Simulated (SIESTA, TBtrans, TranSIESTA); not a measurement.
# Green-function transport: 11 atomic layers of GaAs(001), As-terminated, between Ag(100) leads (relaxed at zero bias, lead layers held), part 4 of 5

Aim: how much does the transmission of 11 atomic layers of GaAs(001), As-terminated, between Ag(100) leads (relaxed at zero bias, lead layers held) hang on the level of theory, and what does each level cost? The current runs along the third cell vector; the first and last atoms are layers of the leads.

SIESTA 5.4.2, TranSIESTA 5.4.2 and TBtrans 5.4.2; PBE, numerical atomic orbitals (DZP), PseudoDojo norm-conserving files converted to PSML; other levels are named step by step (the session's first sound run).

So far, conductance (G₀): step 5 (transmission at zero bias) 0.0465; step 7 (case periodic cell) 0.0434. Also open channels of the lead: step 5 1.84.

### Step 9. Transmission at zero bias, case basis SZP, periodic cell

This step: PBE, numerical atomic orbitals (SZP), PseudoDojo norm-conserving files converted to PSML; Hamiltonian of the periodic cell between leads' self-energies (TBtrans 5.4.2).

Input file TBT.fdf:

```
TS.Voltage 0 eV
TBT.HS DEV.TSHS
%block TBT.k
  12 0 0 0.0
  0 12 0 0.0
  0 0 1 0.0
%endblock TBT.k
%block TBT.Contour.line
  from -0.62 eV to 0.62 eV
  delta 0.04 eV
  method mid-rule
%endblock TBT.Contour.line
TBT.T.Bulk true
TBT.DOS.Gf true
TBT.T.Eig 0
TBT.Elecs.Eta 0.0001 eV
%include DEV.fdf
```

On the command line:

```sh
OMP_NUM_THREADS=1 mpirun -n 4 tbtrans TBT.fdf > szp.tbt0.out
```

What it wrote:

```text
[set-up: chosen lines alone; mixer, timer, moment and ruler lines and repeats of a warning are left out throughout]
                           *  WELCOME TO TBtrans  *
reinit: Reading from file TBT.fdf
reinit: System Label: DEV
tbt: Number of transport k-points = 74
tbt: Electronic temperature (reference)             =  300.0000 K
tbt: No applied bias
tbt:           >> Electrodes <<
tbt: >> Left
tbt:   Chemical shift                               =    0.000000 eV
tbt:   Electronic temperature                       =  300.000000 K
[...]
tbt:   Electronic temperature                       =  300.000000 K
tbt:   Electrode self-energy imaginary Eta          =  0.1000E-03 eV
ts:              >> TBtrans contour <<
 Left principal cell is perfect!
 Right principal cell is perfect!
Region (21): [A]-device
  [ 9 -- 29 ]
  [ 1 -- 8 ]
  [ 9 -- 14 ]
  [ 30 -- 37 ]
  [ 23 -- 29 ]
Region (4): [TRI] device region
tbt: [memory] sum of electrode and sparse: 9.246 MB
tbt: Estimated file size of DEV.TBT.nc: 4.340 MB
[...]
Currents (ensure entire Fermi function window):
Left -> Right, V [V] / I [A]:  0.00000     V /  0.00000     A
Left -> Right, V [V] / P [W]:  0.00000     V /  0.00000     W
```

The job ended after 71 s (4 MPI ranks of Arm Neoverse V2, shared host; peak memory 0.21 GiB).

One spin. The transmission by energy, zero at the Fermi level:

energy (eV), transmission and a bar from the least value:
```
   -0.600     0.0449 #########
   -0.560     0.0437 ########
   -0.520     0.0411 ######
   -0.480     0.0462 ##########
   -0.440     0.0768 ##############################
   -0.400     0.0637 #####################
   -0.360     0.0459 ##########
   -0.320     0.0384 #####
   -0.280     0.0346 ##
   -0.240     0.0323 #
   -0.200     0.0316 
   -0.160     0.0315 
   -0.120     0.0339 ##
   -0.080     0.0349 ##
   -0.040     0.0359 ###
    0.000     0.0566 #################
    0.040     0.0328 #
    0.080     0.0325 #
    0.120     0.0600 ###################
    0.160     0.0357 ###
    0.200     0.0358 ###
    0.240     0.0594 ##################
    0.280     0.0392 #####
    0.320     0.0629 #####################
    0.360     0.0472 ##########
    0.400     0.0474 ###########
    0.440     0.0505 #############
    0.480     0.0541 ###############
    0.520     0.0582 ##################
    0.560     0.0627 #####################
    0.600     0.0676 ########################
```

The conductance is 0.0419 G0, 9.9 % under that of the case PBE, DZP. That is a thermal mean; T at the Fermi level itself gives 0.0566 G0, and T(E) is not smooth near it. Per area that is a resistance of 0.0530 Ω µm².

### Step 10. Self-consistent junction, 0 V, case functional LDA, periodic cell

This step: LDA, numerical atomic orbitals (DZP), PseudoDojo norm-conserving files converted to PSML; periodic run of the junction (SIESTA 5.4.2).

Changed here: functional LDA, periodic cell. The functional moves the levels of the channel against the Fermi level. The electrode was run again at this level first.

Input file DEV.fdf:

```
SystemLabel DEV
NumberOfAtoms 37
NumberOfSpecies 3
%block ChemicalSpeciesLabel
  1 47 Ag
  2 33 As
  3 31 Ga
%endblock ChemicalSpeciesLabel
LatticeConstant 1.0 Ang
%block LatticeVectors
  4.150000 0.000000 0.000000
  0.000000 4.150000 0.000000
  0.000000 0.000000 42.524538
%endblock LatticeVectors
AtomicCoordinatesFormat Ang
%block AtomicCoordinatesAndAtomicSpecies
  0.000000 0.000000 1.037500 1
  2.075000 2.075000 1.037500 1
  2.075000 0.000000 3.112500 1
  0.000000 2.075000 3.112500 1
  0.000000 0.000000 5.187500 1
  2.075000 2.075000 5.187500 1
  2.075000 0.000000 7.262500 1
  0.000000 2.075000 7.262500 1
  0.000000 -0.000000 9.334574 1
  2.075000 2.075000 9.318610 1
  2.075000 -0.000000 11.266543 1
  0.000000 2.075000 11.495052 1
  0.000000 0.000000 13.175236 2
  2.075000 0.000000 14.620611 3
  2.075000 2.075000 16.022127 2
  0.000000 2.075000 17.418310 3
  -0.000000 0.000000 18.820150 2
  2.075000 -0.000000 20.224841 3
  2.075000 2.075000 21.629666 2
  0.000000 2.075000 23.031420 3
  -0.000000 -0.000000 24.427519 2
  2.075000 0.000000 25.828721 3
  2.075000 2.075000 27.274436 2
  2.075000 0.000000 29.183860 1
  0.000000 2.075000 28.955080 1
  0.000000 0.000000 31.132992 1
  2.075000 2.075000 31.115970 1
  2.075000 -0.000000 33.194637 1
  0.000000 2.075000 33.194649 1
  0.000000 0.000000 35.262038 1
  2.075000 2.075000 35.262038 1
  2.075000 0.000000 37.337038 1
  0.000000 2.075000 37.337038 1
  0.000000 0.000000 39.412038 1
  2.075000 2.075000 39.412038 1
  2.075000 0.000000 41.487038 1
  0.000000 2.075000 41.487038 1
%endblock AtomicCoordinatesAndAtomicSpecies
XC.Functional LDA
XC.Authors PW92
PAO.BasisSize DZP
PAO.EnergyShift 0.01 Ry
PAO.SplitNorm 0.15
Mesh.Cutoff 300 Ry
ElectronicTemperature 300 K
Spin non-polarized
MaxSCFIterations 200
SCF.MustConverge true
SCF.DM.Tolerance 0.0001
SCF.H.Tolerance 0.001 eV
SCF.Mixer.Method Pulay
SCF.Mixer.Weight 0.05
SCF.Mixer.History 10
WriteMullikenPop 1
%block kgrid.MonkhorstPack
  6 0 0 0.0
  0 6 0 0.0
  0 0 2 0.0
%endblock kgrid.MonkhorstPack
%block TS.Elecs
  Left
  Right
%endblock TS.Elecs
%block TS.Elec.Left
  HS ELEC.TSHS
  DM-init bulk
  chemical-potential Left
  semi-inf-direction -A3
  electrode-position 1
  bulk true
  Eta 0.0001 eV
  Out-of-core true
  tbt.Out-of-core false
%endblock TS.Elec.Left
%block TS.Elec.Right
  HS ELEC.TSHS
  DM-init bulk
  chemical-potential Right
  semi-inf-direction +A3
  electrode-position end -1
  bulk true
  Eta 0.0001 eV
  Out-of-core true
  tbt.Out-of-core false
%endblock TS.Elec.Right
%block TS.ChemPots
  Left
  Right
%endblock TS.ChemPots
%block TS.ChemPot.Left
  mu V/2
  contour.eq
    begin
      C-Left
      T-Left
    end
%endblock TS.ChemPot.Left
%block TS.Contour.C-Left
  part circle
  from -110.0 eV + V/2 to -10 kT + V/2
  points 40
  method g-legendre
%endblock TS.Contour.C-Left
%block TS.Contour.T-Left
  part tail
  from prev to inf
  points 10
  method g-fermi
%endblock TS.Contour.T-Left
%block TS.ChemPot.Right
  mu -V/2
  contour.eq
    begin
      C-Right
      T-Right
    end
%endblock TS.ChemPot.Right
%block TS.Contour.C-Right
  part circle
  from -110.0 eV - V/2 to -10 kT - V/2
  points 40
  method g-legendre
%endblock TS.Contour.C-Right
%block TS.Contour.T-Right
  part tail
  from prev to inf
  points 10
  method g-fermi
%endblock TS.Contour.T-Right
TS.Elecs.Neglect.Principal true
TS.Contours.Eq.Pole 2.5 eV
%block TS.Contours.nEq
  neq
%endblock TS.Contours.nEq
%block TS.Contour.nEq.neq
  part line
  from -|V|/2 - 5 kT to |V|/2 + 5 kT
  delta 0.02 eV
  method mid-rule
%endblock TS.Contour.nEq.neq
Diag.ParallelOverK true
SaveElectrostaticPotential true
DM.UseSaveDM true
SolutionMethod diagon
TS.HS.Save true
```

On the command line:

```sh
OMP_NUM_THREADS=1 mpirun -n 4 siesta DEV.fdf > lda.scf0.out
```

What it wrote:

```text
[...]
initatomlists: Number of atoms, orbitals, and projectors:     37   692   666
siesta: k-grid: Number of k-points = 46
Attempting to read DM from file... Failed...
InitMesh: MESH = 48 x 48 x 450 = 1036800
[...]
iscf     Eharris(eV)        E_KS(eV)     FreeEng(eV)     dDmax    Ef(eV) dHmax(eV)
[...]
scf:   24  -137301.943247  -137301.943246  -137301.964048  0.000071 -3.117269  0.002515
   scf:   25  -137301.943246  -137301.943246  -137301.964048  0.000062 -3.117386  0.002500
   scf:   26  -137301.943247  -137301.943247  -137301.964049  0.000057 -3.117447  0.001826
   scf:   27  -137301.943247  -137301.943247  -137301.964050  0.000083 -3.117466  0.000629
[...]
SCF Convergence by DM+H criterion
max |DM_out - DM_in|         :     0.0000832385
max |H_out - H_in|      (eV) :     0.0006292546
SCF cycle converged after 27 iterations
siesta:         Total = -137301.943247
siesta:         Fermi =      -3.117466
Job completed
```

Run time: 6.7 min. Hardware: 4 MPI ranks; peak memory 1.6 GiB.

Counted from each run's Fermi level, the end layer's on-site energies lie 0.015 eV from those of the bulk electrode, a small step on average. The largest force on an atom between the electrode layers is 0.35 eV/Å.

### Step 11. Transmission at zero bias, case functional LDA, periodic cell

This step: LDA, numerical atomic orbitals (DZP), PseudoDojo norm-conserving files converted to PSML; Hamiltonian of the periodic cell between leads' self-energies (TBtrans 5.4.2).

TBT.fdf is that of step 9.

On the command line:

```sh
OMP_NUM_THREADS=1 mpirun -n 4 tbtrans TBT.fdf > lda.tbt0.out
```

What it wrote:

```text
[set-up: chosen lines alone; mixer, timer, moment and ruler lines and repeats of a warning are left out throughout]
                           *  WELCOME TO TBtrans  *
reinit: Reading from file TBT.fdf
reinit: System Label: DEV
tbt: Number of transport k-points = 74
tbt: Electronic temperature (reference)             =  300.0000 K
tbt: No applied bias
tbt:           >> Electrodes <<
tbt: >> Left
tbt:   Chemical shift                               =    0.000000 eV
tbt:   Electronic temperature                       =  300.000000 K
[...]
tbt:   Electronic temperature                       =  300.000000 K
tbt:   Electrode self-energy imaginary Eta          =  0.1000E-03 eV
ts:              >> TBtrans contour <<
 Left principal cell is perfect!
 Right principal cell is perfect!
Region (21): [A]-device
  [ 9 -- 29 ]
  [ 1 -- 8 ]
  [ 9 -- 14 ]
  [ 30 -- 37 ]
  [ 23 -- 29 ]
Region (4): [TRI] device region
tbt: [memory] sum of electrode and sparse: 13.963 MB
tbt: Estimated file size of DEV.TBT.nc: 6.091 MB
[...]
Currents (ensure entire Fermi function window):
Left -> Right, V [V] / I [A]:  0.00000     V /  0.00000     A
Left -> Right, V [V] / P [W]:  0.00000     V /  0.00000     W
```

Elapsed: 3.6 min, on 4 MPI ranks; peak memory 0.23 GiB.

One spin. Transmission against energy, zero at the Fermi level:

```
energy (eV)  transmission
     -0.600        0.0704
     -0.560        0.0608
     -0.520        0.0559
     -0.480        0.0510
     -0.440        0.0505
     -0.400        0.0787
     -0.360        0.0820
     -0.320        0.0663
     -0.280        0.0538
     -0.240        0.0480
     -0.200        0.0449
     -0.160        0.0441
     -0.120        0.0445
     -0.080        0.0470
     -0.040        0.0493
      0.000        0.0510
      0.040        0.0603
      0.080        0.0516
      0.120        0.0502
      0.160        0.0555
      0.200        0.0576
      0.240        0.0580
      0.280        0.0619
      0.320        0.0652
      0.360        0.0674
      0.400        0.0746
      0.440        0.0782
      0.480        0.0826
      0.520        0.0875
      0.560        0.0927
      0.600        0.0981
```

The conductance is 0.0523 G0, 12 % over that of the case PBE, DZP. Per area that is a resistance of 0.0425 Ω µm².

### Step 12. The junction at zero bias

This step: PBE, numerical atomic orbitals (DZP), PseudoDojo norm-conserving files converted to PSML; periodic run of the junction (SIESTA 5.4.2).

 The transverse mesh named in this case acts in the transmission step alone.

DEV.fdf, as its differences from that of step 10:

```diff
@@ -54,4 +54,4 @@
 %endblock AtomicCoordinatesAndAtomicSpecies
-XC.Functional LDA
-XC.Authors PW92
+XC.Functional GGA
+XC.Authors PBE
 PAO.BasisSize DZP
```

On the command line:

```sh
OMP_NUM_THREADS=1 mpirun -n 4 siesta DEV.fdf > dense.scf0.out
```

What it wrote:

```text
[...]
initatomlists: Number of atoms, orbitals, and projectors:     37   692   666
siesta: k-grid: Number of k-points = 46
Attempting to read DM from file... Failed...
InitMesh: MESH = 48 x 48 x 450 = 1036800
[...]
iscf     Eharris(eV)        E_KS(eV)     FreeEng(eV)     dDmax    Ef(eV) dHmax(eV)
[...]
scf:   26  -137357.412095  -137357.412093  -137357.432818  0.000212 -2.745723  0.001680
   scf:   27  -137357.412094  -137357.412093  -137357.432819  0.000123 -2.745827  0.001659
   scf:   28  -137357.412094  -137357.412094  -137357.432819  0.000062 -2.745863  0.001227
   scf:   29  -137357.412093  -137357.412093  -137357.432819  0.000089 -2.745886  0.000605
[...]
SCF Convergence by DM+H criterion
max |DM_out - DM_in|         :     0.0000887601
max |H_out - H_in|      (eV) :     0.0006051204
SCF cycle converged after 29 iterations
siesta:         Total = -137357.412093
siesta:         Fermi =      -2.745886
Job completed
```

The job ended after 7.8 min (4 MPI ranks; peak memory 1.6 GiB).

Counted from each run's Fermi level, the end layer's on-site energies lie 0.012 eV from those of the bulk electrode, a small step on average.

### Step 13. Transmission at zero bias

This step: PBE, numerical atomic orbitals (DZP), PseudoDojo norm-conserving files converted to PSML; Hamiltonian of the periodic cell between leads' self-energies (TBtrans 5.4.2).

TBT.fdf, as its differences from that of step 11:

```diff
@@ -3,4 +3,4 @@
 %block TBT.k
-  12 0 0 0.0
-  0 12 0 0.0
+  24 0 0 0.0
+  0 24 0 0.0
   0 0 1 0.0
```

On the command line:

```sh
OMP_NUM_THREADS=1 mpirun -n 4 tbtrans TBT.fdf > dense.tbt0.out
```

What it wrote:

```text
[set-up: chosen lines alone; mixer, timer, moment and ruler lines and repeats of a warning are left out throughout]
                           *  WELCOME TO TBtrans  *
reinit: Reading from file TBT.fdf
reinit: System Label: DEV
tbt: Number of transport k-points = 290
tbt: Electronic temperature (reference)             =  300.0000 K
tbt: No applied bias
tbt:           >> Electrodes <<
tbt: >> Left
tbt:   Chemical shift                               =    0.000000 eV
tbt:   Electronic temperature                       =  300.000000 K
[...]
tbt:   Electronic temperature                       =  300.000000 K
tbt:   Electrode self-energy imaginary Eta          =  0.1000E-03 eV
ts:              >> TBtrans contour <<
 Left principal cell is perfect!
 Right principal cell is perfect!
Region (21): [A]-device
  [ 9 -- 29 ]
  [ 1 -- 8 ]
  [ 9 -- 14 ]
  [ 30 -- 37 ]
  [ 23 -- 29 ]
Region (4): [TRI] device region
tbt: [memory] sum of electrode and sparse: 14.516 MB
tbt: Estimated file size of DEV.TBT.nc: 23.851 MB
[...]
Currents (ensure entire Fermi function window):
Left -> Right, V [V] / I [A]:  0.00000     V /  0.00000     A
Left -> Right, V [V] / P [W]:  0.00000     V /  0.00000     W
```

Wall time 14 min (4 MPI ranks); peak memory 0.25 GiB.

One spin. Table of transmission by energy, zero at the Fermi level:

```
energy (eV)  transmission
     -0.600        0.0706
     -0.560        0.0621
     -0.480        0.0553
     -0.440        0.0655
     -0.400        0.0685
     -0.360        0.0608
     -0.320        0.0625
     -0.240        0.0490
     -0.200        0.0561
     -0.160        0.0428
     -0.080        0.0423
     -0.040        0.0410
      0.000        0.0381
      0.040        0.0305
      0.080        0.0332
      0.160        0.0387
      0.200        0.0411
      0.240        0.0427
      0.320        0.0481
      0.360        0.0554
      0.440        0.0555
      0.480        0.0667
      0.560        0.0670
      0.600        0.0734
```

The conductance is 0.0371 G0, 20 % under that of the case PBE, DZP. Per area that is a resistance of 0.0599 Ω µm².

### Step 14. The ladder of levels

This step: transmission of one junction over levels of basis, functional and code, with cost (SIESTA post-processed).

The levels are set side by side. They share one geometry, unless a row names other leads, so they differ by the settings that each row names.

(Part 4 of 5 ends here.)

[Logs are printed without paths, hosts, clocks, repeated set-up lines and the standing remarks that a program may print on its own settings, such as how far it seeks lower states.]

[Hosts, paths, dates, database ids (printed as entryN), source tags and the programs' standing remarks are cut or masked in the printed files.]

[The hand estimate by Mott's formula is printed only where it lies within 25 % of the full integral.]
